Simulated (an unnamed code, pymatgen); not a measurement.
**What cell gives these lines?**

The list is the powder pattern of one crystalline phase, taken with neutrons of λ = 1.225 Å. It contains La, Ru and S.

Calculated pattern (pymatgen): kinematic powder neutron diffraction, constant wavelength, bound coherent scattering lengths of natural elements, Lorentz factor 1/(sin² θ cos θ), nuclear scattering alone, isotropic B of 0.87 Å² (La), 0.89 Å² (Ru) and 1.22 Å² (S). Listed are lines of intensity 1 or more between 0° and 90°.

```
2θ (°)      I
15.299    1.7
21.701  100.0
26.659   26.4
30.879   88.4
34.632    1.2
38.059   64.2
44.233   83.7
49.787   37.2
52.397   18.8
54.917   35.4
59.743   51.5
64.341   19.0
68.769   29.3
70.932    9.7
73.067   58.2
77.268   15.6
81.401   46.8
85.490   39.1
87.524    8.2
```

Q: What are the crystal system, the lattice parameters and the possible space groups?

Take 1/d² = (2 sin θ/λ)² for each line. The values are whole multiples N of one number, 0.047230 Å⁻², so the metric is cubic with N = h² + k² + l².

| 2θ (°) | 1/d² (Å⁻²) | N | hkl | a = d√N (Å) |
| --- | --- | --- | --- | --- |
| 15.299 | 0.04723 | 1 | 100 | 4.6014 |
| 21.701 | 0.09446 | 2 | 110 | 4.6014 |
| 26.659 | 0.14168 | 3 | 111 | 4.6015 |
| 30.879 | 0.18892 | 4 | 200 | 4.6014 |
| 34.632 | 0.23614 | 5 | 210 | 4.6015 |
| 38.059 | 0.28338 | 6 | 211 | 4.6014 |
| 44.233 | 0.37783 | 8 | 220 | 4.6015 |
| 49.787 | 0.47230 | 10 | 310 | 4.6014 |
| 52.397 | 0.51953 | 11 | 311 | 4.6014 |
| 54.917 | 0.56675 | 12 | 222 | 4.6015 |
| 59.743 | 0.66122 | 14 | 321 | 4.6014 |
| 64.341 | 0.75567 | 16 | 400 | 4.6015 |
| 68.769 | 0.85014 | 18 | 411, 330 | 4.6014 |
| 70.932 | 0.89737 | 19 | 331 | 4.6014 |
| 73.067 | 0.94460 | 20 | 420 | 4.6014 |
| 77.268 | 1.03905 | 22 | 332 | 4.6014 |
| 81.401 | 1.13350 | 24 | 422 | 4.6014 |
| 85.490 | 1.22798 | 26 | 431, 510 | 4.6014 |
| 87.524 | 1.27520 | 27 | 511, 333 | 4.6014 |

Cell: a = 4.6014 Å; volume 97.4 Å³.

In the true structure no condition holds for general hkl: the lattice is primitive. The space group sets no further condition on zones or rows. Absences alone leave P23, Pm-3, P432, P-43m and Pm-3m; intensities must choose among them.

The lines alone don't give the cell's content. In the model, 1 formula unit of LaRuS3 fills the cell, 19.5 Å³ a site, density 5.73 g/cm³.

Structure used (LaRuS₃, Pm-3m (no. 221)):

| site | atom | x | y | z |
| --- | --- | --- | --- | --- |
| 1a | La | 0 | 0 | 0 |
| 1b | Ru | 1/2 | 1/2 | 1/2 |
| 3c | S | 1/2 | 0 | 1/2 |

The structure is made up (other elements in a known structure type) and was relaxed with DFT (PBEsol) in that symmetry; it need not be stable.

Wall times of the underlying runs (LaRuS3), all on 4 threads of Arm Neoverse V1, shared host:

| program | run | level | atoms | k-mesh | cutoff | wall time |
| --- | --- | --- | --- | --- | --- | --- |
| pymatgen | neutron powder pattern | – | – | – | – | 1.5 s |
| unnamed code | cell relaxation | PBEsol | 5 | 6×6×6 | 420 eV | 5.5 s |

[Logs are printed without paths, hosts, clocks, repeated set-up lines and the standing remarks that a program may print on its own settings, such as how far it seeks lower states.]

[A formula made up here can match a known compound.]
